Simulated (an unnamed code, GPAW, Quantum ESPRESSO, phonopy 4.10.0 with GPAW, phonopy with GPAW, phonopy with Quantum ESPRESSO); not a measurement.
# Sr3V (Fm-3m): zone-centre modes from displaced atoms, part 2 of 2

Wanted: relaxed cell and Γ modes of Sr3V (Fm-3m), from more than one program.

Quantum ESPRESSO 7.5; DFT PBEsol, plane waves, GBRV ultrasoft pseudopotentials (first level; the others are named where they enter).

So far. Step 2 (A probe with smearing): No gap opens on this mesh, so smearing is kept; the start stands at -2.7 GPa. Step 5 (From forces to phonons, Quantum ESPRESSO PBEsol (own …): The lowest optical mode at Γ lies at 70 cm⁻¹.

The structure was built from a prototype and need not be the compound's stable phase.

## (7) Forces on displaced atoms, GPAW LDA (own cell)

Level of this step: DFT LDA, scalar-relativistic, plane waves, GPAW PAW setups (GPAW).

Input file forces.py:

```python
import os
import numpy as np
from ase.io import read, write
from gpaw import GPAW, PW, FermiDirac
from glob import glob
from ase.parallel import parprint, world

def calculator(label):
    return GPAW(mode=PW(600), xc='LDA', kpts={'size': (10, 10, 10), 'gamma': True}, occupations=FermiDirac(0.1),
                convergence={'forces': 1e-4, 'density': 1e-7}, maxiter=200, txt=label + '.txt')

forces = []
for name in sorted(glob('POSCAR-*')):
    atoms = read(name, format='vasp')
    atoms.calc = calculator(name.replace('POSCAR', 'disp'))
    forces.append(atoms.get_forces())
    parprint(name, 'energy', round(atoms.get_potential_energy(), 6), 'eV  largest force', round(float(abs(forces[-1]).max()), 5), 'eV/A', flush=True)
if world.rank == 0:
    np.save('forces.npy', np.array(forces))
```

Input file POSCAR:

```
V  Sr
 1.0000000000000000
    -4.0698099000000019    0.0000000000000000    4.0698099000000036
     0.0000000000000000    4.0698099000000028    4.0698099000000028
    -4.0698099000000019    4.0698099000000036    0.0000000000000000
 V   Sr 
   1   3
Direct
  0.0000000000000000  0.0000000000000000 -0.0000000000000000
  0.5000000000000000  0.4999999999999999  0.5000000000000000
  0.7500000000000000  0.7500000000000000  0.7500000000000000
  0.2500000000000000  0.2499999999999999  0.2500000000000000
```

Input file displace.py:

```python
import phonopy
from phonopy.interface.calculator import read_crystal_structure, write_supercells_with_displacements

cell, info = read_crystal_structure('POSCAR', interface_mode='vasp')
ph = phonopy.Phonopy(cell, supercell_matrix=[1, 1, 1], primitive_matrix='P')
ph.generate_displacements(distance=0.03)
write_supercells_with_displacements('vasp', ph.supercell, ph.supercells_with_displacements)
ph.save('phonopy_disp.yaml')
print(len(ph.supercells_with_displacements), 'displaced supercells of', len(ph.supercell), 'atoms')
```

On the command line:

```
$ python displace.py
$ mpirun -n 4 gpaw python forces.py
```

The program printed:

```text
POSCAR-001 energy -11.569645 eV  largest force 0.02474 eV/A
POSCAR-002 energy -11.568927 eV  largest force 0.05724 eV/A
POSCAR-003 energy -11.568877 eV  largest force 0.06212 eV/A
```

Numbers from this step:

* net force left over, by displaced cell: 0, 0, 0 eV/Å

The largest force components lie between 0.025 and 0.062 eV/Å.

## (8) Force constants by phonopy, GPAW LDA (own cell)

Input file phonons.py:

```python
import numpy as np
import phonopy

ph = phonopy.load('phonopy_disp.yaml', produce_fc=False, is_nac=False)
f = np.load('forces.npy')
ph.forces = f - f.mean(axis=1, keepdims=True)
ph.produce_force_constants()
ph.symmetrize_force_constants()
ph.run_qpoints([[0, 0, 0]])
print('THz', np.round(ph.qpoints.frequencies[0], 3))
ph.set_irreps([0, 0, 0], degeneracy_tolerance=0.05)
ph.show_irreps()
```

On the command line:

```
$ python phonons.py
```

The program printed:

```text
THz [-0.    -0.     0.     2.212  2.212  2.212  3.142  3.142  3.142  3.833
  3.833  3.833]

-------------------------------
  Irreducible representations
-------------------------------
q-point: [0. 0. 0.]
Point group: m-3m
Point group at q-point: m-3m

Original rotation matrices:

     1         2         3         4         5         6
 --------  --------  --------  --------  --------  --------
  1  0  0  -1  0  0   1  1  1  -1 -1 -1   0  1  0   0 -1  0
  0  1  0   0 -1  0   0  0 -1   0  0  1   1  0  0  -1  0  0
  0  0  1   0  0 -1  -1  0  0   1  0  0  -1 -1 -1   1  1  1

     7         8         9        10        11        12
 --------  --------  --------  --------  --------  --------
  0  0 -1   0  0  1   0  0  1   0  0 -1  -1  0  0   1  0  0
  1  1  1  -1 -1 -1  -1 -1 -1   1  1  1   0 -1  0   0  1  0
  0 -1  0   0  1  0   1  0  0  -1  0  0   1  1  1  -1 -1 -1

    13        14        15        16        17        18
 --------  --------  --------  --------  --------  --------
 -1 -1 -1   1  1  1   0 -1  0   0  1  0   0  0  1   0  0 -1
  0  0  1   0  0 -1  -1  0  0   1  0  0   0  1  0   0 -1  0
  0  1  0   0 -1  0   0  0 -1   0  0  1  -1 -1 -1   1  1  1

    19        20        21        22        23        24
 --------  --------  --------  --------  --------  --------
 -1  0  0   1  0  0  -1 -1 -1   1  1  1   0 -1  0   0  1  0
  0  0 -1   0  0  1   1  0  0  -1  0  0   1  1  1  -1 -1 -1
  0 -1  0   0  1  0   0  0  1   0  0 -1  -1  0  0   1  0  0

    25        26        27        28        29        30
 --------  --------  --------  --------  --------  --------
  1  0  0  -1  0  0   1  1  1  -1 -1 -1   0  1  0   0 -1  0
 -1 -1 -1   1  1  1   0 -1  0   0  1  0   0  0  1   0  0 -1
  0  1  0   0 -1  0   0  0 -1   0  0  1   1  0  0  -1  0  0

    31        32        33        34        35        36
 --------  --------  --------  --------  --------  --------
  0  0 -1   0  0  1  -1 -1 -1   1  1  1   0 -1  0   0  1  0
[...]
37        38        39        40        41        42
 --------  --------  --------  --------  --------  --------
[...]
43        44        45        46        47        48
 --------  --------  --------  --------  --------  --------
[...]
Transformation matrix:

-0.500  0.000 -0.500
 0.000  0.500  0.500
 0.500  0.500  0.000

Rotation matrices after transformation matrix:

     E         i        C4        S4       C4^2       sgh
 --------  --------  --------  --------  --------  --------
[...]
C4        S4       C4^2       sgh       C2        sgd
 --------  --------  --------  --------  --------  --------
[...]
C4^2       sgh       C2        sgd       C3        S6
 --------  --------  --------  --------  --------  --------
[...]
C2        sgd       C3        S6        C4        S4
 --------  --------  --------  --------  --------  --------
[...]
C3        S6        C2        sgd       C3        S6
 --------  --------  --------  --------  --------  --------
[...]
C4        S4        C3        S6        C4        S4
 --------  --------  --------  --------  --------  --------
[...]
0  1  0   0 -1  0   0  0  1   0  0 -1   0  0  1   0  0 -1
  1  0  0  -1  0  0   1  0  0  -1  0  0   0 -1  0   0  1  0

    C3        S6        C2        sgd       C3        S6
 --------  --------  --------  --------  --------  --------
  0 -1  0   0  1  0  -1  0  0   1  0  0   0 -1  0   0  1  0
  0  0  1   0  0 -1   0  0  1   0  0 -1   0  0 -1   0  0  1
 -1  0  0   1  0  0   0  1  0   0 -1  0   1  0  0  -1  0  0

    C2        sgd       C3        S6        C4        S4
 --------  --------  --------  --------  --------  --------
 -1  0  0   1  0  0   0  1  0   0 -1  0   1  0  0  -1  0  0
  0  0 -1   0  0  1   0  0 -1   0  0  1   0  0 -1   0  0  1
  0 -1  0   0  1  0  -1  0  0   1  0  0   0  1  0   0 -1  0

Character table:

  1 (  -0.000): T1u
    ( 3,   0.0) ( 3, 180.0) ( 1,   0.0) ( 1, 180.0) ( 1, 180.0) ( 1,   0.0)
    ( 1,   0.0) ( 1, 180.0) ( 1, 180.0) ( 1,   0.0) ( 1, 180.0) ( 1,   0.0)
    ( 1, 180.0) ( 1,   0.0) ( 1, 180.0) ( 1,   0.0) ( 0,   0.0) ( 0,   0.0)
    ( 1, 180.0) ( 1,   0.0) ( 0,   0.0) ( 0,   0.0) ( 1,   0.0) ( 1, 180.0)
    ( 0,   0.0) ( 0,   0.0) ( 1, 180.0) ( 1,   0.0) ( 0,   0.0) ( 0,   0.0)
    ( 1,   0.0) ( 1, 180.0) ( 0,   0.0) ( 0,   0.0) ( 1,   0.0) ( 1, 180.0)
    ( 0,   0.0) ( 0,   0.0) ( 1, 180.0) ( 1,   0.0) ( 0,   0.0) ( 0,   0.0)
    ( 1, 180.0) ( 1,   0.0) ( 0,   0.0) ( 0,   0.0) ( 1,   0.0) ( 1, 180.0)

  4 (   2.212): T1u
    ( 3,   0.0) ( 3, 180.0) ( 1,   0.0) ( 1, 180.0) ( 1, 180.0) ( 1,   0.0)
    ( 1,   0.0) ( 1, 180.0) ( 1, 180.0) ( 1,   0.0) ( 1, 180.0) ( 1,   0.0)
    ( 1, 180.0) ( 1,   0.0) ( 1, 180.0) ( 1,   0.0) ( 0,   0.0) ( 0,   0.0)
    ( 1, 180.0) ( 1,   0.0) ( 0,   0.0) ( 0,   0.0) ( 1,   0.0) ( 1, 180.0)
    ( 0,   0.0) ( 0,   0.0) ( 1, 180.0) ( 1,   0.0) ( 0,   0.0) ( 0,   0.0)
    ( 1,   0.0) ( 1, 180.0) ( 0,   0.0) ( 0,   0.0) ( 1,   0.0) ( 1, 180.0)
    ( 0,   0.0) ( 0,   0.0) ( 1, 180.0) ( 1,   0.0) ( 0,   0.0) ( 0,   0.0)
    ( 1, 180.0) ( 1,   0.0) ( 0,   0.0) ( 0,   0.0) ( 1,   0.0) ( 1, 180.0)

  7 (   3.142): T2g
[...]
10 (   3.833): T1u
    ( 3,   0.0) ( 3, 180.0) ( 1,   0.0) ( 1, 180.0) ( 1, 180.0) ( 1,   0.0)
    ( 1,   0.0) ( 1, 180.0) ( 1, 180.0) ( 1,   0.0) ( 1, 180.0) ( 1,   0.0)
    ( 1, 180.0) ( 1,   0.0) ( 1, 180.0) ( 1,   0.0) ( 0,   0.0) ( 0,   0.0)
    ( 1, 180.0) ( 1,   0.0) ( 0,   0.0) ( 0,   0.0) ( 1,   0.0) ( 1, 180.0)
    ( 0,   0.0) ( 0,   0.0) ( 1, 180.0) ( 1,   0.0) ( 0,   0.0) ( 0,   0.0)
    ( 1,   0.0) ( 1, 180.0) ( 0,   0.0) ( 0,   0.0) ( 1,   0.0) ( 1, 180.0)
    ( 0,   0.0) ( 0,   0.0) ( 1, 180.0) ( 1,   0.0) ( 0,   0.0) ( 0,   0.0)
    ( 1, 180.0) ( 1,   0.0) ( 0,   0.0) ( 0,   0.0) ( 1,   0.0) ( 1, 180.0)
```

Worked out from the results:

```yaml
highest_optical_zone_centre_mode_no_lo_to_term: 127.9 cm⁻¹
lowest_optical_zone_centre_mode: 73.77 cm⁻¹
```

No LO-TO term; unit eigenvectors of the mass-weighted matrix. The modes at Γ (shares of kinetic energy by element, %):

| mode | frequency (cm⁻¹) | symmetry | V % | Sr % |
| --- | --- | --- | --- | --- |
| 1 | 0.0 | T1u | 16 | 84 |
| 2 | 0.0 | T1u | 16 | 84 |
| 3 | 0.0 | T1u | 16 | 84 |
| 4 | 73.8 | T1u | 68 | 32 |
| 5 | 73.8 | T1u | 68 | 32 |
| 6 | 73.8 | T1u | 68 | 32 |
| 7 | 104.8 | T2g | 0 | 100 |
| 8 | 104.8 | T2g | 0 | 100 |
| 9 | 104.8 | T2g | 0 | 100 |
| 10 | 127.9 | T1u | 15 | 85 |
| 11 | 127.9 | T1u | 15 | 85 |
| 12 | 127.9 | T1u | 15 | 85 |

The highest optical mode goes from 125.7 cm⁻¹ in the first level to 127.9 cm⁻¹, in a cell 5.6 % smaller, which alone would push it that way.

## (9) The two compared: Quantum ESPRESSO PBEsol GBRV ultrasoft 40 (own cell) and GPAW LDA 600 (own cell)

Both runs label their modes, so like is set beside like.

Numbers from this step:

```
root-mean-square difference : 2.9 cm⁻¹
largest difference          : 3.92 cm⁻¹
```

Optical modes, paired by symmetry label. Frequencies side by side, by row:

| q (reciprocal lattice) | mode | Quantum ESPRESSO PBEsol GBRV ultrasoft 40 (own cell) (cm⁻¹) | GPAW LDA 600 (own cell) (cm⁻¹) |
| --- | --- | --- | --- |
| 0 0 0 | 4 | 69.85 | 73.77 |
| 0 0 0 | 5 | 69.85 | 73.77 |
| 0 0 0 | 6 | 69.85 | 73.77 |
| 0 0 0 | 7 | 102.5 | 104.8 |
| 0 0 0 | 8 | 102.5 | 104.8 |
| 0 0 0 | 9 | 102.5 | 104.8 |
| 0 0 0 | 10 | 125.7 | 127.9 |
| 0 0 0 | 11 | 125.7 | 127.9 |
| 0 0 0 | 12 | 125.7 | 127.9 |

The largest difference on the solved modes is 3.9 cm⁻¹, 3.1 % of the first level's highest frequency, on a mode that goes from 70 to 74 cm⁻¹.

## (10) Forces on displaced atoms, GPAW LDA szp(dzp)

Atomic orbitals (szp(dzp)) on a grid make a smaller and less complete basis than plane waves.

This step: DFT LDA, scalar-relativistic, numerical atomic orbitals (szp(dzp)), GPAW PAW setups (GPAW 26.7.0).

forces.py: that of step 7 with these lines changed.

```diff
@@ -3,3 +3,3 @@
 from ase.io import read, write
-from gpaw import GPAW, PW, FermiDirac
+from gpaw import GPAW, FermiDirac
 from glob import glob
@@ -8,4 +8,4 @@
 def calculator(label):
-    return GPAW(mode=PW(600), xc='LDA', kpts={'size': (10, 10, 10), 'gamma': True}, occupations=FermiDirac(0.1),
-                convergence={'forces': 1e-4, 'density': 1e-7}, maxiter=200, txt=label + '.txt')
+    return GPAW(mode='lcao', basis='szp(dzp)', h=0.14, xc='LDA', kpts={'size': (10, 10, 10), 'gamma': True},
+                occupations=FermiDirac(0.1), convergence={'density': 1e-7}, maxiter=200, txt=label + '.txt')
```

Input file POSCAR:

```
V  Sr
 1.0000000000000000
    -4.1486774000000013    0.0000000000000000    4.1486774000000013
     0.0000000000000000    4.1486774000000013    4.1486774000000013
    -4.1486774000000013    4.1486774000000013    0.0000000000000000
 V   Sr 
   1   3
Direct
 -0.0000000000000000  0.0000000000000000 -0.0000000000000000
  0.5000000000000000  0.5000000000000000  0.5000000000000000
  0.7500000000000000  0.7500000000000000  0.7500000000000000
  0.2500000000000000  0.2500000000000000  0.2500000000000000
```

displace.py is that of step 7.

On the command line:

```
$ python displace.py
$ mpirun -n 4 gpaw python forces.py
```

The program printed:

```text

```

The run was cut off at its time limit.

The time allotted to this level ran out, so this level gives no phonons.

## (11) All levels side by side

Results are set side by side.

Optical modes at the zone centre, no LO-TO term. Levels:

```
                                               level  volume (Å³/atom)  highest (cm⁻¹)  median (cm⁻¹)  lowest optical (cm⁻¹)  imaginary modes
Quantum ESPRESSO PBEsol GBRV ultrasoft 40 (own cell)              35.7           125.7          102.5                   69.8                0
                             GPAW LDA 600 (own cell)              33.7           127.9          104.8                   73.8                0
```

The highest mode spans 125.7 to 127.9 cm⁻¹ over the rows.

## (12) Results

| Quantity | Value |
| --- | --- |
| space group after relaxation | Fm-3m |
| highest and lowest optical mode, Quantum ESPRESSO PBEsol GBRV ultrasoft 40 (own cell) | 126 and 70 cm⁻¹ |
| highest and lowest optical mode, GPAW LDA 600 (own cell) | 128 and 74 cm⁻¹ |
| highest optical zone-centre mode (no LO-TO term) (first level) | 125.7 cm⁻¹ |

With Quantum ESPRESSO PBEsol the optical modes of Sr3V at the zone centre run from 70 to 126 cm⁻¹, so it is stable at Γ. Each in its own relaxed cell, GPAW LDA 600 misses Quantum ESPRESSO PBEsol GBRV ultrasoft 40 by 2.3 % of its highest frequency (root mean square). The cell of GPAW LDA 600 differs by 5.6 % in volume, so its closeness in frequency holds a cancellation. The levels ran on unlike k meshes (10×10×10 and 8×8×8), which enters the differences in a metal. No phonons were obtained from GPAW LDA szp(dzp). No row of the table has an imaginary mode at the zone centre; other wavevectors were not solved. These are harmonic frequencies at zero temperature: anharmonic shifts and linewidths and thermal expansion are left out. In a metal the frequencies hang on the k mesh and the smearing, most of all near Kohn anomalies. The runs are without spin polarisation, although the cell has an odd electron count or an open d or f shell, so a magnetic state was not tested. The unnamed code's run uses PAW files made for PBE under another functional. The structure is a hypothetical one, built on a prototype. The electrons are smeared by 0.1 eV in the forces, which acts like an electron temperature; in a metal or semimetal, modes can move by several per cent with it and with the k mesh.

[Host names and launcher messages were left out of these logs when they were recorded.]

[Logs are printed without paths, hosts, clocks, repeated set-up lines and the standing remarks that a program may print on its own settings, such as how far it seeks lower states.]

[Hosts, paths, dates, database ids (printed as entryN), source tags and the programs' standing remarks are cut or masked in the printed files.]
